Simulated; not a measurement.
Computed results, one entry a study.

```cif
data_alo
_symmetry_space_group_name_H-M 'P 1'
_symmetry_Int_Tables_number 1
_cell_length_a 2.9554
_cell_length_b 2.9554
_cell_length_c 28.3793
_cell_angle_alpha 90.000
_cell_angle_beta 90.000
_cell_angle_gamma 120.000
_cell_volume 214.67
loop_
_atom_site_label
_atom_site_type_symbol
_atom_site_fract_x
_atom_site_fract_y
_atom_site_fract_z
_atom_site_occupancy
O1 O 0.33333 0.66667 0.31713 1
Al2 Al 0.00000 0.00000 0.34050 1
Al3 Al 0.00000 0.00000 0.43224 1
O4 O 0.33333 0.66667 0.45526 1
O5 O 0.00000 0.00000 0.54474 1
Al6 Al 0.33333 0.66667 0.56776 1
Al7 Al 0.33333 0.66667 0.65950 1
O8 O 0.00000 0.00000 0.68287 1
_calc_subject 'Al2O2 bilayer (AA') in a perpendicular field'
_calc_method 'plane-wave DFT, PBE-D4, built-in PAW (and 9 further levels or steps)'
_calc_program 'unnamed code'
_calc_settings_of_one_run 'cutoff 420 eV, 18×18×1 k-mesh, smearing width 0.02585 eV, 2 layers, stack Al2O2 bilayer (AA')'
_calc_cost '17 runs, 4.5 min in all on 4 threads of Intel Xeon Platinum 8488C (Sapphire Rapids), shared host (the runs of this entry)'
_calc_notes 'The program’s warnings: xc potential rough in thin density. Across the functionals the thickness runs from 9.11 to 9.50 Å; those runs use a coarser k-mesh, so they are to be compared with each other. Semilocal functionals give gaps that are too small, and excitons are not included.'
_calc_gap_without_field '1.17 eV'
_calc_ionisation_energy_upper_face '4.94 eV'
_calc_electron_affinity_upper_face '3.77 eV'
_calc_equivalent_conductor_thickness_atoms_held '9.46 Å'
_calc_equivalent_conductor_thickness_lda '9.50 Å'
_calc_equivalent_conductor_thickness_pbe '9.46 Å'
_calc_equivalent_conductor_thickness_r2scan '9.23 Å'
_calc_equivalent_conductor_thickness_hse06 '9.11 Å'
```

[Logs are printed without paths, hosts, clocks, repeated set-up lines and the standing remarks that a program may print on its own settings, such as how far it seeks lower states.]

[Hosts, paths, dates, database ids (printed as entryN), source tags and the programs' standing remarks are cut or masked in the printed files.]

[Maps of the electrostatic potential energy from the program leave out the sawtooth potential of an applied field or a dipole correction, so their vacuum need not be flat; planar profiles and work functions include it.]
